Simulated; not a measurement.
# Stack of 1T-GeTe2 under 1T-VSeTe, upper layer turned by 180° in a perpendicular field, part 2 of 4

Aim: how the stack of 1T-GeTe2 under 1T-VSeTe, upper layer turned by 180° screens a field along its normal, and what the field does to its bands. A positive field points along +c.

Plane-wave DFT, PBE+U-D4, built-in PAW.

So far. Step 2 (Relaxing the slab): The lattice constant a goes from 3.502 to 3.679 Å.

### 3. Single point, field 0

A sawtooth potential applies the field, turning back in the middle of the vacuum. With the dipole correction the typed value is the field outside the slab. The induced dipole is small, so the SCF threshold is tight.

The cell differs from the one that the last finished run ended in (c 50.393 → 28.081 Å).

The input, input.yaml:

```yaml
crystal:
  lattice:
    - [3.6791500018, 0.0, 0.0]
    - [-1.8395750009, 3.1862373659, 0.0]
    - [0.0, 0.0, 28.0805941031]
  atoms:
    - { symbol: Te, position: [0.6666666667, 0.3333333333, 0.3205060394], spin: 0.01 }
    - { symbol: Ge, position: [0.0, 0.0, 0.3857235193] }
    - { symbol: Te, position: [0.3333333333, 0.6666666667, 0.4507761167] }
    - { symbol: Te, position: [0.6666666667, 0.3333333333, 0.563420695], spin: -0.16 }
    - { symbol: V, position: [0.3333333333, 0.6666666667, 0.6315822455], spin: 1.88 }
    - { symbol: Se, position: [0.0, 0.0, 0.6794939606], spin: -0.17 }
magnetization:
  spin_polarized: true
kpoints:
  mp_grid: { grid: [18, 18, 1] }
  band_path:
    path: [[0, 0, 0], [0.5, 0, 0], [0.33333333, 0.33333333, 0], [0, 0, 0]]
    npoints: 16
hamiltonian:
  xc: pbe
  dispersion: d4
  hubbard: { sites: [{ species: V, l: d, u_eff: 3.0 }] }
scf:
  occupations: { method: fermi_dirac, width: 0.02585 }
  convergence: { dr2_threshold: 1.0e-10 }
efield:
  axis: 3
  dipole_correction: true
  ramp_position: 0.97
  ramp_width: 0.06
  amplitude: 0
output:
  dos: { projected: true, e_range: [-6, 5] }
  bader: true
  write_potential: true
  write_density: true
  volumetric_format: npy
  elf: true
```

On the command line:

```bash
$ dft run input.yaml --threads 4 --pin off --max-ram 12288MiB --backend cpu --events-out ev --progress --plain --runs-dir out
```

Numbers of over 12 decimals in the logs are rounded to 6 here.

The log of the run:

```text
[...]
Crystal: 6 atoms, lattice volume = 329.179 Å³
Basis set: ecut = 420 eV, 6417 PW (Γ)
Bands: 56, of which v1, the nominal top of the filled ones, is band 46 counted from 1 (45 counted from 0)
Symmetry: 6 space group operations
k-points: 37 of 324 (time reversal used)
[...]
Starting moments: Σ|m| = 2.22 μB on 4 of 6 sites
[...]
SCF iter   1: F=—  HF=-33617.291715 eV  |F-HF|=—  |Δ(HF+E_count)|=         —  Δρ=2.91e-2 (↑2.91e-2 ↓1.12e-2)  dr2=4.82e1  dr2_m=7.29e-1  M=2.550 μB ∫|m|=3.272 μB  β_m=0.30  ethr=3.10e-3  p=0.000 e·Å  D=1.57e-6 V/Å  ΔV_dip=-0.00 eV  dr2_dipole=2.09e1  V_vac-E_F(+/−)=5.81/5.81 eV  ⟨swp⟩=9.8  Hψ=17960  notcnv=0
efield: sawtooth ramp at fractional position 0.9700 (set: `efield.ramp_position`, or a place that a band, a saddle search or an elastic batch's reference lends), width 0.0600; the density the first Hamiltonian is built on has a dipole p = 0.000 e·Å; the dipole correction subtracts the counter field D = 1.57e-6 V/Å, which shifts the + side's vacuum level by -0.00 eV against the − side's; the planar-averaged density in the ramp window peaks in size at 6.3e-6 e/Å³
[...]
SCF iter   2: F=—  HF=-33617.183697 eV  |F-HF|=—  |Δ(HF+E_count)|=   1.08e-1  Δρ=1.95e-2 (↑1.95e-2 ↓9.31e-3)  dr2=3.19e0  dr2_m=2.08e-1  M=1.542 μB ∫|m|=2.492 μB  β_m=0.30  ethr=3.10e-3  p=0.000 e·Å  D=1.46e-6 V/Å  ΔV_dip=-0.00 eV  dr2_dipole=5.42e-1  V_vac-E_F(+/−)=5.60/5.60 eV  ⟨swp⟩=3.0  Hψ=6135  notcnv=0  defer=179  κ⁻¹=1.0e0(r=1)
[...]
SCF iter   7: F=—  HF=-33616.863600 eV  |F-HF|=—  |Δ(HF+E_count)|=   1.71e-2  Δρ=3.58e-3 (↑3.58e-3 ↓1.62e-3)  dr2=1.69e-1  dr2_m=1.41e-2  M=1.602 μB ∫|m|=3.005 μB  β_m=1.20  ethr=2.23e-4  p=-0.070 e·Å  D=-3.87e-2 V/Å  ΔV_dip=1.09 eV  dr2_dipole=6.39e-2  V_vac-E_F(+/−)=5.78/4.70 eV  ⟨swp⟩=2.3  Hψ=5445  notcnv=0  defer=178
[...]
spin-set hold released at iteration 7 (site moments contracting): the magnetisation degrees of freedom join the quasi-Newton model from the next iteration; the mixer history was flushed
SCF iter   8: F=—  HF=-33618.619357 eV  |F-HF|=—  |Δ(HF+E_count)|=    1.76e0  Δρ=3.34e-2 (↑3.34e-2 ↓6.79e-3)  dr2=8.20e1  dr2_m=7.50e-1  M=2.789 μB ∫|m|=3.664 μB  β_m=1.20  ethr=1.86e-4  p=0.074 e·Å  D=4.09e-2 V/Å  ΔV_dip=-1.15 eV  dr2_dipole=4.03e1  V_vac-E_F(+/−)=4.61/5.76 eV  ⟨swp⟩=5.1  Hψ=9808  notcnv=0  defer=252  κ⁻¹=1.0e0(r=1)
density mixer auto → broyden: no gap read (density of states about μ 0.80 of a free-electron gas's, 72 screened modes)
SCF iter   9: F=—  HF=-33616.896531 eV  |F-HF|=—  |Δ(HF+E_count)|=    1.72e0  Δρ=3.58e-3 (↑3.58e-3 ↓1.07e-3)  dr2=1.63e-1  dr2_m=8.79e-3  M=1.691 μB ∫|m|=3.193 μB  β_m=1.20  ethr=1.86e-4  p=-0.074 e·Å  D=-4.08e-2 V/Å  ΔV_dip=1.15 eV  dr2_dipole=5.17e-4  V_vac-E_F(+/−)=5.77/4.62 eV  ⟨swp⟩=4.2  Hψ=6594  notcnv=1  defer=214  κ⁻¹=5.3e-4(r=2)
[...]
SCF iter  89: F=-33617.136488 eV  HF=-33617.136488 eV  |F-HF|=1.67e-10  |Δ(HF+E_count)|=  5.82e-11  Δρ=3.02e-8 (↑2.94e-8 ↓3.02e-8)  dr2=3.27e-12  dr2_m=2.34e-12  M=1.654 μB ∫|m|=2.730 μB  ethr=1.00e-12  p=-0.078 e·Å  D=-4.29e-2 V/Å  ΔV_dip=1.20 eV  dr2_dipole=8.53e-13  V_vac-E_F(+/−)=5.87/4.67 eV  ⟨swp⟩=19.6  Hψ=21610  notcnv=0
SCF 1 converged in 89 iterations: F = -33617.136488 eV  dr2 = 3.27e-12
[...]
Symmetry: 2 space group operations
k-points: 91 of 324 (time reversal used)
[...]
SCF iter   1: F=—  HF=-33617.136488 eV  |F-HF|=—  |Δ(HF+E_count)|=         —  Δρ=3.49e-8 (↑3.27e-8 ↓3.49e-8)  dr2=4.16e-12  dr2_m=2.46e-12  M=1.654 μB ∫|m|=2.730 μB  ethr=1.00e-12  p=-0.078 e·Å  D=-4.29e-2 V/Å  ΔV_dip=1.20 eV  dr2_dipole=8.75e-13  V_vac-E_F(+/−)=5.87/4.67 eV  ⟨swp⟩=1.8  Hψ=47179  notcnv=0
efield: sawtooth ramp at fractional position 0.9700 (kept from the solve that this one continues, or follows in the run), width 0.0600; the density the first Hamiltonian is built on has a dipole p = -0.078 e·Å; the dipole correction subtracts the counter field D = -4.29e-2 V/Å, which shifts the + side's vacuum level by +1.20 eV against the − side's; the planar-averaged density in the ramp window peaks in size at 6.7e-6 e/Å³
[...]
SCF iter   2: F=—  HF=-33617.254564 eV  |F-HF|=—  |Δ(HF+E_count)|=   1.18e-1  Δρ=5.91e-3 (↑5.91e-3 ↓2.22e-3)  dr2=6.17e0  dr2_m=1.76e-2  M=1.452 μB ∫|m|=2.663 μB  ethr=1.10e-6  p=-0.124 e·Å  D=-6.79e-2 V/Å  ΔV_dip=1.91 eV  dr2_dipole=3.16e0  V_vac-E_F(+/−)=6.27/4.36 eV  ⟨swp⟩=1.0  Hψ=45021  notcnv=0
[...]
SCF iter   4: F=—  HF=-33617.136493 eV  |F-HF|=—  |Δ(HF+E_count)|=   1.50e-3  Δρ=8.50e-5 (↑8.50e-5 ↓3.53e-5)  dr2=3.24e-4  dr2_m=2.67e-6  M=1.656 μB ∫|m|=2.731 μB  ethr=1.10e-6  p=-0.078 e·Å  D=-4.28e-2 V/Å  ΔV_dip=1.20 eV  dr2_dipole=9.77e-5  V_vac-E_F(+/−)=5.87/4.66 eV  ⟨swp⟩=1.0  Hψ=24318  notcnv=0
an SCF along what the orbitals of the run's state read of its open shells (or to have them read: on a GPU, or by another smearing), with 4 of the crystal's symmetry operations given up (91 k-points in place of 37), reached no lower state that the run goes on to. This is no proof of a minimum
[...]
this state was not tested for a lower state beside it, because the mixer in use, unlike msr1, does not test its closes by its own steps (another_mixer; see scf.mixing.algorithm and scf.lower_state_search)
NSCF: frozen V_eff on 49 k-points
[...]
SCF converged after 89 iterations
Magnetization: 1.6545 μB (46.3272 up, 44.6728 down)
Absolute magnetization: 2.7198 μB (∫|ρ↑−ρ↓|, with the PAW one-centre terms)
[...]
Per-site moments (μB) at R_I (Å): [(-0.00470341, 1.156904), (-0.000278544, 1.155658), (-0.00651815, 1.155658), (-0.172054, 1.179455), (1.877319, 1.037183), (-0.170177, 1.037183)]
Free energy (F): -33617.136488 eV
[...]
Internal energy: -33617.126102 eV  (E = F + TS)
E sigma→0 (E₀):  -33617.131295 eV
Entropy (-TS):   -0.010386 eV (-1.731 meV/atom)
Fermi energy:    1.711340 eV
Dipole field:    D = -0.042887 V/Å  (p = -0.078019 e·Å, saw-weighted, corrected)
Work function:   Φ+ = 5.8715 eV   Φ− = 4.6672 eV
Levels:          The Fermi level and band energies are counted from a zero that moves with the ramp; work functions are not
[...]
--- Band table (eV; the first three rows and the last of 74) ---
  k-point 0 ↑: bands = [... 42 lower, 1.9648, 2.5485, 2.5485, 3.0719, 3.0818, 3.0818, 3.0968, 4.9674, ... 6 higher]
  k-point 1 ↑: bands = [... 42 lower, 1.8010, 2.2571, 2.5658, 2.6703, 3.0554, 3.2179, 3.3914, 4.7596, ... 6 higher]
  k-point 2 ↑: bands = [... 42 lower, 1.4526, 1.6725, 2.0802, 2.5142, 2.9718, 3.2522, 3.5114, 4.3580, ... 6 higher]
  k-point 36 ↓: bands = [... 42 lower, 0.0932, 0.3108, 0.5008, 1.2296, 4.3097, 4.4728, 4.7140, 4.9254, ... 6 higher]
Occupation matrices written to <dir>
--- Bader charges: 6 sites ---
  site symbol  charge [e]  shift [e]    m [muB]
     0     Te     -0.1908     0.0000    -0.0090
     1     Ge      0.3697     0.0000    -0.0015
     2     Te     -0.1414     0.0000    -0.0116
     3     Te     -0.5113     0.0015    -0.2187
     4      V      1.2497     0.0008     2.0686
     5     Se     -0.7760     0.0007    -0.1734
  estimated error of the sums over rays = 6.3e-4 e
```

Run time: 11 min. Hardware: 4 threads of Arm Neoverse V1, shared host; peak memory 6.6 GiB.

In the SCF lines HF is the Harris–Foulkes energy and dr2 the Hartree energy of the density residual, in eV; the loop may stop once dr2 is under the threshold and the program's other checks hold. Hψ counts applications of the Hamiltonian.

This step gave:

- energy at zero smearing: -33617.1313 eV
- total moment: 1.654 μB
- site moments: -0.004703, -2.79e-4, -0.006518, -0.1721, 1.877, -0.1702 μB
- work function, upper face: 5.871 eV
- work function, lower face: 4.667 eV
- dipole along the normal: -0.07802 e·Å
- step between the vacuum levels: 1.204 eV

Running mean over a fixed 2.8 Å (it still follows the layers) of the planar mean; the ramp of the sawtooth is left out. The electron's electrostatic potential energy less the Fermi level by z:

| z (Å) | electron's electrostatic potential energy less the Fermi level (eV) |
| --- | --- |
| 4 | 4.67 |
| 5 | 4.66 |
| 6 | 4.58 |
| 7 | 3.35 |
| 8 | 1.33 |
| 9 | -1.47 |
| 10 | -3.59 |
| 11 | -4.34 |
| 12 | -3.27 |
| 13 | -0.595 |
| 14 | 0.450 |
| 15 | 0.632 |
| 16 | -1.54 |
| 17 | -3.52 |
| 18 | -4.41 |
| 19 | -2.47 |
| 20 | 1.70 |
| 21 | 4.82 |
| 22 | 5.82 |
| 23 | 5.87 |
| 24 | 5.87 |
| 25 | 5.87 |

The density of states has structure finer than the step of the table below, so its rows give means over 0.25 eV, whole bins alone (the curve runs from -6 to 1.99 eV). Peaks (eV: height): total -3.850: 9.67, -2.500: 8.59, -2.250: 8.97, -1.750: 13.6, -1.620: 10.3, -1.400: 8.94, -1.200: 8.06; up -3.850: 7.99, -2.500: 5.04, -2.250: 6.78, -1.750: 9.53, -1.620: 6.89, -0.870: 4.75, 1.280: 6.35; down -3.790: 4.54, -3.710: 5.47, -3.300: 5.29, -1.730: 4.45, -1.560: 5.11, -1.400: 6.39, -1.200: 4.38.

Density of states against energy, zero at the Fermi level; means over each step; values in states/eV a cell:

| energy (eV) | total | up | down |
| --- | --- | --- | --- |
| -5.75 | 0 | 0 | 0 |
| -5.50 | 0.337 | 0.166 | 0.171 |
| -5.25 | 1.00 | 0.502 | 0.503 |
| -5.00 | 1.25 | 0.637 | 0.613 |
| -4.75 | 1.89 | 1.21 | 0.679 |
| -4.50 | 1.59 | 0.964 | 0.628 |
| -4.25 | 2.42 | 1.20 | 1.22 |
| -4.00 | 3.58 | 2.23 | 1.35 |
| -3.75 | 6.54 | 3.25 | 3.29 |
| -3.50 | 3.38 | 1.91 | 1.47 |
| -3.25 | 5.03 | 2.15 | 2.88 |
| -3.00 | 2.80 | 1.42 | 1.38 |
| -2.75 | 3.94 | 2.47 | 1.46 |
| -2.50 | 6.39 | 3.65 | 2.73 |
| -2.25 | 6.74 | 4.32 | 2.42 |
| -2.00 | 4.94 | 2.54 | 2.40 |
| -1.75 | 8.22 | 5.13 | 3.10 |
| -1.50 | 6.56 | 2.25 | 4.31 |
| -1.25 | 5.76 | 2.74 | 3.02 |
| -1.00 | 4.35 | 2.10 | 2.25 |
| -0.75 | 4.86 | 3.03 | 1.83 |
| -0.50 | 4.24 | 2.25 | 1.99 |
| -0.25 | 4.37 | 2.42 | 1.95 |
| 0.00 | 4.31 | 2.40 | 1.90 |
| 0.25 | 2.90 | 1.59 | 1.31 |
| 0.50 | 2.17 | 1.21 | 0.966 |
| 0.75 | 1.72 | 0.973 | 0.744 |
| 1.00 | 1.14 | 0.651 | 0.489 |
| 1.25 | 3.14 | 2.82 | 0.318 |
| 1.50 | 1.81 | 1.52 | 0.289 |
| 1.75 | 1.45 | 1.18 | 0.271 |

Projected DOS per atom over height of the atomic layer and energy from the Fermi level. Layers: Te Ge Te Te V Se from below.

Ten even steps from '0' (0.00 states/eV) to '9' (1.96 states/eV), each cell a mean:
```
000031
000170
101130
202100
313210
525311
414522
313564
414545
414569
525577
423477
523457
222223
433425
324524
223523
111211
222100
111000
000000
000000
```
Columns: height of the atomic layer (Å) from 9 to 19.1 (not evenly spaced); rows upwards: energy from the Fermi level (eV) from -5.96 to 1.96.

Projected DOS per atom, spin up over height of the atomic layer and energy from the Fermi level. Layers: Te Ge Te Te V Se from below.

Ten even steps from '_' (0.00 states/eV) to '@' (1.47 states/eV), each cell a mean:
```
________--..
______..@@__
______..==__
..__....____
::__::....__
--..----::..
--..------::
::__::::##--
::__::::==::
::__::--==::
==::====%%--
::..::::%%++
--..::--**++
::......::..
::..::::::::
::..::--::::
....::==::--
__..........
..........__
......______
____________
____________
```
Columns: height of the atomic layer (Å) from 9 to 19.1 (not evenly spaced); rows upwards: energy from the Fermi level (eV) from -5.96 to 1.96.

Projected DOS per atom, spin down over height of the atomic layer and energy from the Fermi level. Layers: Te Ge Te Te V Se from below.

Ten even steps from '0' (0.00 states/eV) to '9' (1.55 states/eV), each cell a mean:
```
000000
000000
000000
101000
202100
313200
203301
202401
202413
202439
212215
312214
312214
111102
212304
213413
111301
001200
111000
111000
000000
000000
```
Columns: height of the atomic layer (Å) from 9 to 19.1 (not evenly spaced); rows upwards: energy from the Fermi level (eV) from -5.96 to 1.96.

Deep bands are left out, so band numbers here count from the lowest band kept and differ from the log's. Electronic bands along the path, in eV, zero at the Fermi level; # counts the bands kept:

| point | up #9 | up #11 | up #13 | up #15 | down #7 | down #8 | down #10 | down #13 |
| --- | --- | --- | --- | --- | --- | --- | --- | --- |
| Γ | 0.25 | 0.84 | 1.36 | 1.37 | 0.25 | 0.25 | 0.82 | 1.38 |
| halfway | -1.59 | -1.15 | 0.31 | 0.79 | -1.57 | -1.32 | -0.57 | 0.58 |
| M | -2.00 | -0.90 | -0.45 | -0.09 | -2.01 | -1.66 | -1.47 | -0.16 |
| halfway | -2.14 | -1.48 | -0.69 | 0.09 | -2.10 | -2.08 | -1.69 | 0.08 |
| K | -2.25 | -1.61 | -0.81 | -0.33 | -3.15 | -2.59 | -1.62 | -0.48 |
| halfway | -1.71 | -1.16 | -0.46 | 1.10 | -1.89 | -1.59 | -0.86 | 1.17 |
| Γ | 0.25 | 0.84 | 1.36 | 1.37 | 0.25 | 0.25 | 0.82 | 1.38 |

Site moment by atom:

| atom | site moment (μB) |
| --- | --- |
| Te1 | 0.00 |
| Ge2 | 0.00 |
| Te3 | -0.01 |
| Te4 | -0.17 |
| V5 | 1.88 |
| Se6 | -0.17 |

Spin density in the ca plane at fractional y = 0.000, with atoms of Ge and Se within 0.2 Å of it.

Ten even steps from '0' (-5.06 × 1e-2 e/Å³) to '9' (9.66 × 1e-2 e/Å³), each cell a mean:
```
33333333333333333333310242223333333333333333
33333333333333223334321001223333333333333333
33333333333332222345543212233333333333333333
33333333333332222345675432333333333333333333
33333333333322212345797533333333333333333333
33333333333322212345787433333333333333333333
33333333333332222345654322233333333333333333
33333333333333222344432101233333333333333333
33333333333333333333320011223333333333333333
33333333333333333333210373223333333333333333
```
Columns run along c (16.0 Å, from fractional 0.37 to 0.94 of the cell), rows up along a (3.7 Å). Atoms in or near the plane, at fractional coordinates: Ge at (0.39, 0.00), Se at (0.68, 0.00).

Valence density in the ca plane at fractional y = 0.000, with atoms of Ge and Se within 0.2 Å of it. It is the smooth field of the valence electrons, not physical close to the nuclei.

Values in e/Å³, 6 rows by 16 columns, each cell a mean:
```
 9  1  0  0  0  0  0  0  7  3  0  0  0  0  0  0
 0  0  0  0  0  0  0  0  1  0  0  0  0  0  0  0
 0  0  0  0  0  0  0  0  0  0  0  0  0  0  0  0
 0  0  0  0  0  0  0  0  0  0  0  0  0  0  0  0
 1  0  0  0  0  0  0  0  1  1  0  0  0  0  0  0
18  1  0  0  0  0  0  0 13  5  0  0  0  0  0  0
```
Columns run along c (16.0 Å, from fractional 0.37 to 0.94 of the cell), rows up along a (3.7 Å). Atoms in or near the plane, at fractional coordinates: Ge at (0.39, 0.00), Se at (0.68, 0.00).

Electrostatic potential energy in the ca plane at fractional y = 0.000, with atoms of Ge and Se within 0.2 Å of it. With pseudopotentials it is smooth inside the atoms' cores, unlike the true potential.

Ten even steps from '0' (-22 eV) to '9' (7 eV), each cell a mean:
```
00006899999999999999861453279999999999999999
00037888999999888999873112589999999999999999
65577777899998878888877556899999999999999999
88887656789987656777777889999999999999999999
88887545789987545776667899999999999999999999
88887645789987546777677899999999999999999999
77777767889988767887777778999999999999999999
31257888899998888888875323799999999999999999
00016889999999999999871232389999999999999999
00005899999999999999851564279999999999999999
```
Columns run along c (16.0 Å, from fractional 0.37 to 0.94 of the cell; values clipped at the 3rd and 97th percentile), rows up along a (3.7 Å). Atoms in or near the plane, at fractional coordinates: Ge at (0.39, 0.00), Se at (0.68, 0.00).

The work function of the upper face is 5.87 eV.

### 4. Atoms held, field 0.05 V/Å

Edit input.yaml of step 3 so:

```diff
@@ -31,6 +31,4 @@
   ramp_width: 0.06
-  amplitude: 0
+  amplitude: 0.05
 output:
-  dos: { projected: true, e_range: [-6, 5] }
-  bader: true
   write_potential: true
@@ -38,2 +36 @@
   volumetric_format: npy
-  elf: true
```

The log of the run:

```text
[...]
Crystal: 6 atoms, lattice volume = 329.179 Å³
Basis set: ecut = 420 eV, 6417 PW (Γ)
Bands: 56, of which v1, the nominal top of the filled ones, is band 46 counted from 1 (45 counted from 0)
Symmetry: 6 space group operations
k-points: 37 of 324 (time reversal used)
[...]
Starting moments: Σ|m| = 2.22 μB on 4 of 6 sites
[...]
k-point 1 ↑: bands = [... 42 lower, 1.7950, 2.2508, 2.5596, 2.6671, 3.0518, 3.2161, 3.3824, 4.7568, ... 6 higher]
  k-point 2 ↑: bands = [... 42 lower, 1.4466, 1.6668, 2.0768, 2.5080, 2.9682, 3.2502, 3.5041, 4.3561, ... 6 higher]
  k-point 36 ↓: bands = [... 42 lower, 0.0870, 0.3123, 0.4942, 1.2226, 4.3066, 4.4686, 4.7082, 4.9168, ... 6 higher]
Occupation matrices written to <dir>
[key lines of the parts left out:]
SCF converged after 82 iterations
Magnetization: 1.6525 μB (46.3262 up, 44.6738 down)
Free energy (F): -33617.133598 eV
Fermi energy:    1.705462 eV
Dipole field:    D = -0.020652 V/Å  (p = -0.037570 e·Å, saw-weighted, corrected)
```

Run time: 11 min. Hardware: 4 threads; peak memory 6.6 GiB; 43 min of CPU time.

The dipole is -0.0376 e·Å, 0.0404 e·Å from its value without field.

### 5. Single point, field -0.05 V/Å

Edit input.yaml of step 4 so:

```diff
@@ -31,3 +31,3 @@
   ramp_width: 0.06
-  amplitude: 0.05
+  amplitude: -0.05
 output:
```

The log of the run:

```text
[...]
Crystal: 6 atoms, lattice volume = 329.179 Å³
Basis set: ecut = 420 eV, 6417 PW (Γ)
Bands: 56, of which v1, the nominal top of the filled ones, is band 46 counted from 1 (45 counted from 0)
Symmetry: 6 space group operations
k-points: 37 of 324 (time reversal used)
[...]
Starting moments: Σ|m| = 2.22 μB on 4 of 6 sites
[...]
k-point 1 ↑: bands = [... 42 lower, 1.8067, 2.2632, 2.5718, 2.6732, 3.0588, 3.2193, 3.4002, 4.7621, ... 6 higher]
  k-point 2 ↑: bands = [... 42 lower, 1.4583, 1.6781, 2.0833, 2.5201, 2.9753, 3.2538, 3.5186, 4.3596, ... 6 higher]
  k-point 36 ↓: bands = [... 42 lower, 0.0992, 0.3091, 0.5072, 1.2364, 4.3126, 4.4769, 4.7196, 4.9339, ... 6 higher]
Occupation matrices written to <dir>
[key lines of the parts left out:]
SCF converged after 88 iterations
Magnetization: 1.6565 μB (46.3282 up, 44.6718 down)
Free energy (F): -33617.141400 eV
Fermi energy:    1.717032 eV
Dipole field:    D = -0.065115 V/Å  (p = -0.118455 e·Å, saw-weighted, corrected)
```

Elapsed: 13 min, on 4 threads; peak memory 6.6 GiB.

The dipole is -0.118 e·Å, -0.0404 e·Å from its value without field.

### 6. Atoms held, field 0.1 V/Å

Edit input.yaml of step 5 so:

```diff
@@ -29,5 +29,5 @@
   dipole_correction: true
-  ramp_position: 0.97
-  ramp_width: 0.06
-  amplitude: -0.05
+  ramp_position: 0.9608
+  ramp_width: 0.0719
+  amplitude: 0.1
 output:
```

The log of the run:

```text
[...]
Crystal: 6 atoms, lattice volume = 329.179 Å³
Basis set: ecut = 420 eV, 6417 PW (Γ)
Bands: 56, of which v1, the nominal top of the filled ones, is band 46 counted from 1 (45 counted from 0)
Symmetry: 6 space group operations
k-points: 37 of 324 (time reversal used)
[...]
Starting moments: Σ|m| = 2.22 μB on 4 of 6 sites
[...]
k-point 1 ↑: bands = [... 42 lower, 1.7978, 2.2533, 2.5623, 2.6727, 3.0570, 3.2228, 3.3822, 4.7628, ... 6 higher]
  k-point 2 ↑: bands = [... 42 lower, 1.4495, 1.6699, 2.0822, 2.5107, 2.9733, 3.2569, 3.5055, 4.3630, ... 6 higher]
  k-point 36 ↓: bands = [... 42 lower, 0.0896, 0.3226, 0.4965, 1.2244, 4.3122, 4.4730, 4.7111, 4.9169, ... 6 higher]
Occupation matrices written to <dir>
[key lines of the parts left out:]
SCF converged after 89 iterations
Magnetization: 1.6505 μB (46.3252 up, 44.6748 down)
Free energy (F): -33617.132731 eV
Fermi energy:    1.708378 eV
Dipole field:    D = 0.001587 V/Å  (p = 0.002887 e·Å, saw-weighted, corrected)
```

It took 13 min on 4 threads; peak memory 6.6 GiB; 52 min of CPU time.

The dipole is 0.00289 e·Å, 0.0809 e·Å from its value without field.

(Part 2 of 4 ends here.)

[Logs are printed without paths, hosts, clocks, repeated set-up lines and the standing remarks that a program may print on its own settings, such as how far it seeks lower states.]

[Hosts, paths, dates, database ids (printed as entryN), source tags and the programs' standing remarks are cut or masked in the printed files.]

[Maps of the electrostatic potential energy from the program leave out the sawtooth potential of an applied field or a dipole correction, so their vacuum need not be flat; planar profiles and work functions include it.]
